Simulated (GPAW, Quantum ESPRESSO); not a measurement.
# Core-hole calculation of the Ni K edge in Ni (Nickel, Fm-3m), part 3 of 4

Aim: the Ni K edge of Ni (Nickel, Fm-3m) by two routes, a Lanczos recursion (XSpectra) and a sum over empty bands (GPAW), to see which features are robust.

Quantum ESPRESSO 7.5 and GPAW 26.7.0; core-hole supercells, plane-wave PAW PBE.

So far. Step 7 (Spectrum with XCH, Ni atom 1 (Quantum ESPRESSO)): The total-energy difference is 8361.59 eV. One term is added: -28.90 eV, since the hole is spin-paired here and a spin-polarised one costs that much less in the free atom (computed apart). The photon energy is then 8332.69 eV. The tabulated edge of the element is 8333 eV. The functional leaves an error of a few eV in such absolute values.

## (10) Spectrum without a core hole, Ni atom 1 (GPAW)

Level of this step: X-ray absorption from dipole matrix elements to empty bands, plane-wave PAW PBE (GPAW).

This cheap baseline ignores the attraction of the hole: it shows the absorber's empty states as they are in the ground state. The data set with a hole of occupation 0 only carries the core orbital.

xas.py

```python
import numpy as np
from ase import Atoms
from ase.parallel import parprint, paropen
from gpaw import GPAW, PW, FermiDirac, Mixer, MixerDif, setup_paths
from gpaw.test import gen
setup_paths.insert(0, '.')
gen('Ni', name='nch1s', xcname='PBE', corehole=(1, 0, 0), write_xml=True)
from gpaw.mpi import world
world.barrier()

atoms = Atoms('Ni',
    cell=[[0, 1.761935, 1.761935],
     [1.761935, 0, 1.761935],
     [1.761935, 1.761935, 0]],
    scaled_positions=[[0, 0, 0]],
    magmoms=[2.0],
    pbc=True)
atoms.calc = calc = GPAW(legacy_gpaw=True, mode=PW(500), xc='PBE', setups={0: 'nch1s'},
    kpts={'size': (16, 16, 16), 'gamma': True}, occupations=FermiDirac(0.1),
    charge=0, mixer=MixerDif(0.05, 8, 50), maxiter=150,
    convergence={'density': 0.0001}, txt='scf.txt')
energy = atoms.get_potential_energy() + calc.get_reference_energy()
ef = calc.get_fermi_level()
out = dict(energy=energy, fermi=ef, forces=atoms.get_forces().tolist(), magmoms=atoms.get_magnetic_moments().tolist())
parprint(f'all-electron energy {energy:.4f} eV, Fermi level {ef:.4f} eV')
ev = np.array([[calc.get_eigenvalues(k, s) for k in range(len(calc.get_ibz_k_points()))] for s in range(calc.get_number_of_spins())])
out['homo'], out['lumo'], out['counts'] = ev[ev < ef].max(), ev[ev > ef].min(), sorted(set((ev < ef).sum((0, 2)).tolist()))
out['filled'] = (ev[:, 0] < ef).sum(1).tolist()

from ase.units import Ha
from gpaw.xas import dipole_matrix_elements
nb = int(calc.get_number_of_electrons() / 2) + 15
top = nb
nscf = calc.fixed_density(kpts={'size': (10, 10, 10), 'gamma': True},
    convergence={'eigenstates': 1.0}, txt='nscf.txt')
nscf.diagonalize_full_hamiltonian(nbands=nb)
cell = atoms.cell.array
ops = [cell.T @ U.T @ np.linalg.inv(cell.T) for U in nscf.wfs.kd.symmetry.op_scc]
E = np.arange(-25, 34, 0.1)
fwhm = np.interp(E, [4, 25], [1.44, 3.5])
Y, X, zero, highest = 0, 0, 1e9, 1e9
for spin in range(nscf.get_number_of_spins()):
    wfs = nscf.wfs
    A = dipole_matrix_elements(wfs.setups[0])
    eps = np.zeros((wfs.kd.nibzkpts, nb))
    d = np.zeros((3, A.shape[1], wfs.kd.nibzkpts, nb), complex)
    for kpt in wfs.kpt_u:
        if kpt.s == spin and 0 in kpt.P_ani:
            eps[kpt.k] = kpt.eps_n * Ha
            d[:, :, kpt.k] = (kpt.weight * wfs.nspins / 2) ** 0.5 * np.inner(A, kpt.P_ani[0])
    world.sum(eps)
    world.sum(d)
    T = np.einsum('amkn,bmkn->abkn', d, d.conj()).real
    T = sum(np.einsum('ai,ijkn,bj->abkn', R, T, R) for R in ops) / len(ops)
    empty = eps > ef
    zero, highest = min(zero, eps[empty].min()), min(highest, eps[:, top - 1].min())
    lines = [(eps, T, empty)] if spin == 0 else lines + [(eps, T, empty)]
for eps, T, empty in lines:
    f = np.einsum('aakn->akn', T).reshape(3, -1)
    x = eps.ravel() - zero
    w = np.interp(x, E, fwhm) / 2.35482
    g = np.exp(-0.5 * ((E[:, None] - x) / w) ** 2) / (w * (2 * np.pi) ** 0.5)
    Y = Y + (f * empty.ravel()) @ g.T
    X = X + (f * ~empty.ravel()) @ g.T
out.update(E=E.round(2).tolist(), xas=Y.tolist(), xes=X.tolist(), zero=zero, valid=highest - zero, nk=len(eps), nb=nb)
for i in range(0, len(E), 10):
    parprint(f'{E[i]:7.2f}', *(f'{v:10.3e}' for v in Y[:, i]))
import json
with paropen('out.json', 'w') as f:
    json.dump(out, f)
```

On the command line:

```bash
$ OMP_NUM_THREADS=1 mpirun -n 4 gpaw python xas.py
```

Numbers of over 12 decimals in the logs are rounded to 6 here.

Output:

```text
Input parameters:
  convergence: {density: 0.0001}
  kpts: {gamma: True,
         size: (16, 16, 16)}
  maxiter: 150
  mixer: {backend: pulay,
          beta: 0.05,
          method: difference,
          nmaxold: 8,
          weight: 50}
  mode: {ecut: 500.0,
         name: pw}
  occupations: {fixmagmom: False,
                name: fermi-dirac,
                width: 0.1}
  setups: {0: nch1s}
  xc: PBE

[...]
4s:      -0.207324    -0.207563
3p:      -2.623679    -2.624413
3d:      -0.326137    -0.326889
*f:                    0.070702
-------------------------------
all-electron energy -41375.2819 eV, Fermi level 8.4937 eV
 -25.00 4.986e-254 4.986e-254 4.986e-254
 -24.00 2.884e-244 2.884e-244 2.884e-244
 -23.00 1.066e-234 1.066e-234 1.066e-234
 -22.00 2.524e-225 2.524e-225 2.524e-225
[...]
32.00  2.783e-07  2.783e-07  2.783e-07
  33.00  2.825e-07  2.825e-07  2.825e-07
[key lines of the parts left out:]
Converged after 11 iterations.
Dipole moment: (-0.000000, 0.000000, 0.000000) |e|*Ang
Free energy:     -7.309219
Fermi level: 8.49368
```

The Ni K spectrum, Ni atom 1, no core hole (energy from the lowest empty level; intensity scaled to a mean of 1 over the first 20 eV):

```tsv
E (eV)	intensity
-2.0	0.00
-1.5	0.00
-1.0	0.01
-0.5	0.06
0.0	0.18
0.5	0.35
1.0	0.50
1.5	0.61
2.0	0.71
2.5	0.77
3.0	0.77
3.5	0.79
4.0	0.79
4.5	0.67
5.0	0.51
5.5	0.49
6.0	0.60
6.5	0.73
7.0	0.75
7.5	0.69
8.0	0.65
8.5	0.70
9.0	0.81
9.5	0.90
10.0	0.92
10.5	0.91
11.0	0.92
11.5	0.98
12.0	1.09
12.5	1.23
13.0	1.35
13.5	1.44
14.0	1.52
14.5	1.58
15.0	1.63
15.5	1.65
16.0	1.63
16.5	1.58
17.0	1.51
17.5	1.44
18.0	1.37
18.5	1.30
19.0	1.24
19.5	1.17
20.0	1.12
20.5	1.08
21.0	1.08
21.5	1.12
22.0	1.19
22.5	1.27
23.0	1.36
23.5	1.44
24.0	1.50
24.5	1.54
25.0	1.52
25.5	1.46
26.0	1.37
26.5	1.27
27.0	1.21
27.5	1.19
28.0	1.22
28.5	1.26
29.0	1.29
29.5	1.27
30.0	1.20
30.5	1.11
31.0	1.01
31.5	0.94
32.0	0.91
```

Main maxima below 30 eV (height): 3.8 eV (0.80), 6.8 eV (0.76), 15.5 eV (1.65), 24.6 eV (1.54) and 29.1 eV (1.29). 

The same matrix elements for filled bands give the Ni K emission of Ni atom 1 (ground-state approximation; energy from the lowest empty level, largest value 1):

```tsv
E (eV)	emission
-24.00	0.00
-23.25	0.00
-22.50	0.00
-21.75	0.00
-21.00	0.00
-20.25	0.00
-19.50	0.00
-18.75	0.00
-18.00	0.00
-17.25	0.00
-16.50	0.00
-15.75	0.00
-15.00	0.00
-14.25	0.00
-13.50	0.00
-12.75	0.00
-12.00	0.00
-11.25	0.00
-10.50	0.00
-9.75	0.00
-9.00	0.01
-8.25	0.04
-7.50	0.09
-6.75	0.16
-6.00	0.26
-5.25	0.40
-4.50	0.57
-3.75	0.76
-3.00	0.94
-2.25	0.98
-1.50	0.71
-0.75	0.38
0.00	0.17
0.75	0.04
1.50	0.00
2.25	0.00
3.00	0.00
```

Emission maxima: -2.6 eV (1.00).

## (11) Supercell without a hole, the energy reference (GPAW)

Total energies of two programs can't be mixed, so the cell and mesh of GPAW's hole run get a reference energy of their own.

scf.py

```python
import numpy as np
from ase import Atoms
from ase.parallel import parprint, paropen
from gpaw import GPAW, PW, FermiDirac, Mixer, MixerDif, setup_paths
from gpaw.test import gen
setup_paths.insert(0, '.')
gen('Ni', name='nch1s', xcname='PBE', corehole=(1, 0, 0), write_xml=True)
from gpaw.mpi import world
world.barrier()

atoms = Atoms('Ni13',
    cell=[[-1.761935, 5.285805, 0],
     [0, -1.761935, 5.285805],
     [5.285805, 0, -1.761935]],
    scaled_positions=[[0, 0, 0],
     [0.38461538, 0.15384615, 0.46153846],
     [0.15384615, 0.46153846, 0.38461538],
     [0.46153846, 0.38461538, 0.15384615],
     [0.76923077, 0.30769231, 0.92307692],
     [0.53846154, 0.61538462, 0.84615385],
     [0.30769231, 0.92307692, 0.76923077],
     [0.84615385, 0.53846154, 0.61538462],
     [0.61538462, 0.84615385, 0.53846154],
     [0.92307692, 0.76923077, 0.30769231],
     [0.07692308, 0.23076923, 0.69230769],
     [0.69230769, 0.07692308, 0.23076923],
     [0.23076923, 0.69230769, 0.07692308]],
    magmoms=[2.0, 2.0, 2.0, 2.0, 2.0, 2.0, 2.0, 2.0, 2.0, 2.0, 2.0, 2.0, 2.0],
    pbc=True)
atoms.calc = calc = GPAW(legacy_gpaw=True, mode=PW(500), xc='PBE', setups={0: 'nch1s'},
    kpts={'size': (4, 4, 4), 'gamma': True}, occupations=FermiDirac(0.1),
    charge=0, mixer=MixerDif(0.05, 8, 50), maxiter=150,
    convergence={'density': 0.0001}, txt='scf.txt')
energy = atoms.get_potential_energy() + calc.get_reference_energy()
ef = calc.get_fermi_level()
out = dict(energy=energy, fermi=ef, forces=atoms.get_forces().tolist(), magmoms=atoms.get_magnetic_moments().tolist())
parprint(f'all-electron energy {energy:.4f} eV, Fermi level {ef:.4f} eV')
ev = np.array([[calc.get_eigenvalues(k, s) for k in range(len(calc.get_ibz_k_points()))] for s in range(calc.get_number_of_spins())])
out['homo'], out['lumo'], out['counts'] = ev[ev < ef].max(), ev[ev > ef].min(), sorted(set((ev < ef).sum((0, 2)).tolist()))
out['filled'] = (ev[:, 0] < ef).sum(1).tolist()
import json
with paropen('out.json', 'w') as f:
    json.dump(out, f)
```

On the command line:

```bash
$ OMP_NUM_THREADS=1 mpirun -n 4 gpaw python scf.py
```

Output:

```text
Input parameters:
  convergence: {density: 0.0001}
  kpts: {gamma: True,
         size: (4, 4, 4)}
  maxiter: 150
  mixer: {backend: pulay,
          beta: 0.05,
          method: difference,
          nmaxold: 8,
          weight: 50}
  mode: {ecut: 500.0,
         name: pw}
  occupations: {fixmagmom: False,
                name: fermi-dirac,
                width: 0.1}
  setups: {0: nch1s}
  xc: PBE

Initialize ...

[...]
*s    :     0.792676
3p(6) :    -2.623679     0.051383
4p(0) :    -0.045048     1.003472
3d(8) :    -0.326137     0.224367
*d    :     0.673863
--------------------------------

Diagonalizing with gridspacing h=0.050

state   all-electron     PAW
-------------------------------
4s:      -0.207324    -0.207563
3p:      -2.623679    -2.624413
3d:      -0.326137    -0.326889
*f:                    0.070702
-------------------------------
all-electron energy -537878.6652 eV, Fermi level 8.4900 eV
[key lines of the parts left out:]
Converged after 18 iterations.
Dipole moment: (-0.000000, 0.000000, -0.000000) |e|*Ang
Free energy:    -95.026603
Fermi level: 8.48998
```

Reference energy: -537878.665 eV with the cores included.

## (12) Spectrum with XCH, Ni atom 1 (GPAW)

The holes are 5.6 Å apart. The excited electron is kept in the cell, where it fills the lowest empty states and screens the hole. After the field has converged, empty bands are computed with the density fixed and the dipole matrix elements are summed.

xas.py, as its differences from that of step 10:

```diff
@@ -6,3 +6,3 @@
 setup_paths.insert(0, '.')
-gen('Ni', name='nch1s', xcname='PBE', corehole=(1, 0, 0), write_xml=True)
+gen('Ni', name='fch1s', xcname='PBE', corehole=(1, 0, 1), write_xml=True)
 from gpaw.mpi import world
@@ -10,12 +10,24 @@
 
-atoms = Atoms('Ni',
-    cell=[[0, 1.761935, 1.761935],
-     [1.761935, 0, 1.761935],
-     [1.761935, 1.761935, 0]],
-    scaled_positions=[[0, 0, 0]],
-    magmoms=[2.0],
+atoms = Atoms('Ni13',
+    cell=[[-1.761935, 5.285805, 0],
+     [0, -1.761935, 5.285805],
+     [5.285805, 0, -1.761935]],
+    scaled_positions=[[0, 0, 0],
+     [0.38461538, 0.15384615, 0.46153846],
+     [0.15384615, 0.46153846, 0.38461538],
+     [0.46153846, 0.38461538, 0.15384615],
+     [0.76923077, 0.30769231, 0.92307692],
+     [0.53846154, 0.61538462, 0.84615385],
+     [0.30769231, 0.92307692, 0.76923077],
+     [0.84615385, 0.53846154, 0.61538462],
+     [0.61538462, 0.84615385, 0.53846154],
+     [0.92307692, 0.76923077, 0.30769231],
+     [0.07692308, 0.23076923, 0.69230769],
+     [0.69230769, 0.07692308, 0.23076923],
+     [0.23076923, 0.69230769, 0.07692308]],
+    magmoms=[2.0, 2.0, 2.0, 2.0, 2.0, 2.0, 2.0, 2.0, 2.0, 2.0, 2.0, 2.0, 2.0],
     pbc=True)
-atoms.calc = calc = GPAW(legacy_gpaw=True, mode=PW(500), xc='PBE', setups={0: 'nch1s'},
-    kpts={'size': (16, 16, 16), 'gamma': True}, occupations=FermiDirac(0.1),
-    charge=0, mixer=MixerDif(0.05, 8, 50), maxiter=150,
+atoms.calc = calc = GPAW(legacy_gpaw=True, mode=PW(500), xc='PBE', setups={0: 'fch1s'},
+    kpts={'size': (4, 4, 4), 'gamma': True}, occupations=FermiDirac(0.1),
+    charge=-1, mixer=MixerDif(0.05, 8, 50), maxiter=150,
     convergence={'density': 0.0001}, txt='scf.txt')
@@ -31,10 +43,9 @@
 from gpaw.xas import dipole_matrix_elements
-nb = int(calc.get_number_of_electrons() / 2) + 15
-top = nb
-nscf = calc.fixed_density(kpts={'size': (10, 10, 10), 'gamma': True},
-    convergence={'eigenstates': 1.0}, txt='nscf.txt')
-nscf.diagonalize_full_hamiltonian(nbands=nb)
+nb = int(calc.get_number_of_electrons() / 2) + 153
+top, nb = nb, nb + 8 + nb // 12
+nscf = calc.fixed_density(kpts={'size': (4, 4, 4), 'gamma': True}, nbands=nb,
+    convergence={'bands': top, 'eigenstates': 1e-5}, maxiter=60, txt='nscf.txt')
 cell = atoms.cell.array
 ops = [cell.T @ U.T @ np.linalg.inv(cell.T) for U in nscf.wfs.kd.symmetry.op_scc]
-E = np.arange(-25, 34, 0.1)
+E = np.arange(-6, 34, 0.1)
 fwhm = np.interp(E, [4, 25], [1.44, 3.5])
```

On the command line:

```bash
$ OMP_NUM_THREADS=1 mpirun -n 4 gpaw python xas.py
```

Output:

```text
Input parameters:
  charge: -1
  convergence: {density: 0.0001}
  kpts: {gamma: True,
         size: (4, 4, 4)}
  maxiter: 150
  mixer: {backend: pulay,
          beta: 0.05,
          method: difference,
          nmaxold: 8,
          weight: 50}
  mode: {ecut: 500.0,
         name: pw}
  occupations: {fixmagmom: False,
                name: fermi-dirac,
                width: 0.1}
  setups: {0: fch1s}
  xc: PBE

Initialize ...

[... PAW data sets ...]

Reference energy: -529409.968901  # eV

Spin-polarized calculation.
Initial magnetic moment: 26.000000

[... convergence settings ...]
Symmetries present (total): 6
  [... symmetry matrices ...]

64 k-points: 4 x 4 x 4 Monkhorst-Pack grid + [1/8,1/8,1/8]
14 k-points in the irreducible part of the Brillouin zone
       k-points in crystal coordinates                weights
   0:     0.00000000    0.00000000    0.00000000          1/64
   1:     0.25000000    0.00000000   -0.25000000          6/64
   2:     0.25000000    0.00000000    0.00000000          6/64
   3:     0.25000000    0.25000000   -0.25000000          6/64
   4:     0.25000000    0.25000000    0.00000000          6/64
   5:     0.25000000    0.25000000    0.25000000          2/64
   6:     0.50000000    0.00000000    0.00000000          3/64
   7:     0.50000000    0.00000000    0.25000000          6/64
   8:     0.50000000    0.25000000   -0.25000000          6/64
   9:     0.50000000    0.25000000    0.00000000          6/64
          ...
  13:     0.50000000    0.50000000    0.50000000          1/64

Wave functions: Plane wave expansion
  Cutoff energy: 500.000 eV
  Number of coefficients (min, max): 3599, 3627
  Pulay-stress correction: 0.000000 eV/Ang^3 (de/decut=0.000000)
  Using FFTW library
  Wavefunction extrapolation:
    Improved wavefunction reuse through dual PAW basis

Occupation numbers: Fermi-Dirac:
  width: 0.1000  # eV

Eigensolver
   Davidson(niter=2)

Densities:
  Coarse grid: 30*30*30 grid
  Fine grid: 60*60*60 grid
  Total Charge: 0.000000

Density mixing:
  Method: difference
  Backend: pulay
  Linear mixing parameter: 0.05
  old densities: 8
  Width of damping distribution: 1.1
  Damping of long wavelength oscillations: 50

[... Hamiltonian set-up ...]
Number of atoms: 13
Number of atomic orbitals: 156
Number of bands in calculation: 145
Number of valence electrons: 209
Bands to converge: occupied

... initialized

Initializing position-dependent things.

Density initialized from atomic densities
Creating initial wave functions:
  145 bands from LCAO basis set

         Ni
             Ni
       Ni     NiNi
        Ni       Ni
         NiNi     Ni
            Ni
       Ni       Ni

Atomic positions and initial magnetic moments

Positions:
   0 Ni     0.000000    0.000000    0.000000    ( 0.0000,  0.0000,  2.0000)
   1 Ni     1.761935    1.761935   -0.000000    ( 0.0000,  0.0000,  2.0000)
   2 Ni     1.761935   -0.000000    1.761935    ( 0.0000,  0.0000,  2.0000)
   3 Ni    -0.000000    1.761935    1.761935    ( 0.0000,  0.0000,  2.0000)
   4 Ni     3.523870    3.523870    0.000000    ( 0.0000,  0.0000,  2.0000)
   5 Ni     3.523870    1.761935    1.761935    ( 0.0000,  0.0000,  2.0000)
   6 Ni     3.523870    0.000000    3.523870    ( 0.0000,  0.0000,  2.0000)
[...]
10 Ni     3.523870    0.000000   -0.000000    ( 0.0000,  0.0000,  2.0000)
  11 Ni    -0.000000    3.523870    0.000000    ( 0.0000,  0.0000,  2.0000)
  12 Ni     0.000000   -0.000000    3.523870    ( 0.0000,  0.0000,  2.0000)

Unit cell:
           periodic     x           y           z      points  spacing
  1. axis:    yes   -1.761935    5.285805    0.000000    30     0.1601
  2. axis:    yes    0.000000   -1.761935    5.285805    30     0.1601
  3. axis:    yes    5.285805    0.000000   -1.761935    30     0.1601

  Lengths:   5.571728   5.571728   5.571728
[...]
iter:  33  -139.734363c  -6.19  -4.21c   +7.0628
iter:  34  -139.734806c  -5.92  -4.09c   +7.0644
iter:  35  -139.734914c  -6.83  -4.40c   +7.0646
iter:  36  -139.734848c  -7.84c -4.16c   +7.0646

Converged after 36 iterations.

Dipole moment: (-0.000000, -0.000000, 0.000000) |e|*Ang

Total magnetic moment: (0.000000, 0.000000, 7.064575)
Local magnetic moments:
   0 Ni ( 0.000000,  0.000000,  0.033230)
   1 Ni ( 0.000000,  0.000000,  0.617510)
   2 Ni ( 0.000000,  0.000000,  0.617510)
   3 Ni ( 0.000000,  0.000000,  0.617510)
   4 Ni ( 0.000000,  0.000000,  0.628337)
   5 Ni ( 0.000000,  0.000000,  0.617510)
   6 Ni ( 0.000000,  0.000000,  0.628337)
[...]
10 Ni ( 0.000000,  0.000000,  0.628337)
  11 Ni ( 0.000000,  0.000000,  0.628337)
  12 Ni ( 0.000000,  0.000000,  0.628337)

Energy contributions relative to reference atoms: (reference = -529409.968901)

Kinetic:       +137.077325
Potential:     -112.699503
External:        +0.000000
XC:            -164.707623
Entropy (-ST):   -0.667393
Local:           +0.928650
SIC:             +0.000000
--------------------------
Free energy:   -140.068544
Extrapolated:  -139.734848

Spin contamination: 1.536163 electrons
Showing only first 2 kpts
                      Up                     Down
 Kpt  Band  Eigenvalues  Occupancy  Eigenvalues  Occupancy
  0   102      7.75577    0.99914      8.45977    0.50461
  0   103      7.77108    0.99900      8.47608    0.46389
  0   104      7.77108    0.99900      8.47608    0.46389
  0   105      9.10159    0.00166      9.54392    0.00002

  1   102      7.86153    0.99753      8.57615    0.24134
  1   103      7.88937    0.99674      8.63942    0.14454
  1   104      7.93755    0.99473      8.70125    0.08346
  1   105      8.22989    0.91030      8.85970    0.01833

Fermi level: 8.46162

No gap
No difference between direct/indirect transitions

Forces in eV/Ang:
  0 Ni    0.00000   -0.00000   -0.00000
  1 Ni    0.12830    0.10941   -0.00687
  2 Ni    0.10941   -0.00687    0.12830
  3 Ni   -0.00687    0.12830    0.10941
  4 Ni   -0.01409   -0.12409    0.14941
  5 Ni    0.00687   -0.12830   -0.10941
  6 Ni   -0.12409    0.14941   -0.01409
[...]
10 Ni   -0.14941    0.01409    0.12409
 11 Ni    0.12409   -0.14941    0.01409
 12 Ni    0.01409    0.12409   -0.14941
Scalar-relativistic atomic PBE calculation for Ni (Nickel, Z=28)
Core hole in 1s state (1s occupation: 1.0)
600 radial gridpoints.
|------------------------------------------------|
|------------------------------------------------|
[... the atom generator's iteration count ...]

Energy contributions:
-------------------------
Kinetic:    +1226.304126
XC:           -54.939883
Potential:  -2383.870931
-------------------------
Total:      -1212.506688

state      eigenvalue         ekin         rmax
-----------------------------------------------
1s^1.0 :  -313.915273   397.428263        0.035
2s^2.0 :   -38.993927    76.989022        0.200
2p^6.0 :   -34.473195    76.178750        0.159
3s^2.0 :    -4.892685    17.161601        0.619
3p^6.0 :    -3.438004    15.444847        0.618
3d^8.0 :    -0.940173    10.873998        0.586
4s^2.0 :    -0.559762     1.920528        1.996
4p^0.0 :    -0.328147     1.215595        2.433
-----------------------------------------------
(units: Bohr and Hartree)

Generating PAW setup
Kinetic energy of the core from tauc = 1051.852980
Cutoffs:
rc(s)=2.200
rc(p)=2.280
rc(d)=2.150
rc(vbar)=2.220
rc(comp)=2.180
rc(nct)=2.280

Kinetic energy of the core states: 1042.802006
Charge: 1.0
Core electrons: 11.0
Valence electrons: 16.0
Pseudo-core charge: 0.028568
Shape function alpha=2.104
Pseudo-electron charge 3.630036
state    eigenvalue         norm
--------------------------------
4s(2) :    -0.559762     1.114364
*s    :     0.440238
3p(6) :    -3.438004     0.034317
4p(0) :    -0.328147     1.017532
3d(8) :    -0.940173     0.145855
*d    :     0.059827
--------------------------------

Diagonalizing with gridspacing h=0.050

state   all-electron     PAW
-------------------------------
4s:      -0.559762    -0.560130
3p:      -3.438004    -3.438638
3d:      -0.940173    -0.940862
*f:                   -0.020442
-------------------------------
all-electron energy -529549.7037 eV, Fermi level 8.4616 eV
  -6.00  3.887e-30  3.887e-30  3.887e-30
  -5.00  1.182e-23  1.182e-23  1.182e-23
  -4.00  2.586e-18  2.586e-18  2.586e-18
  -3.00  4.147e-14  4.147e-14  4.147e-14
  -2.00  5.039e-11  5.039e-11  5.039e-11
  -1.00  5.128e-09  5.128e-09  5.128e-09
  -0.00  5.980e-08  5.980e-08  5.980e-08
[...]
31.00  2.902e-07  2.902e-07  2.902e-07
  32.00  2.677e-07  2.677e-07  2.677e-07
  33.00  2.553e-07  2.553e-07  2.553e-07
```

(Part 3 of 4 ends here.)

[Banner, clock and machine lines of the logs are left out without a mark of their own.]

[Logs are printed without paths, hosts, clocks, repeated set-up lines and the standing remarks that a program may print on its own settings, such as how far it seeks lower states.]

[Hosts, paths, dates, database ids (printed as entryN), source tags and the programs' standing remarks are cut or masked in the printed files.]

[Lists of maxima count a maximum above −3 eV only where it reaches 4 % of the highest in the window and stands out from its surroundings by 2 % of it (1.5 % where it reaches 55 %); shoulders and weaker maxima are passed over, and of the rest the first, up to two pre-edge ones and the few strongest are named.]
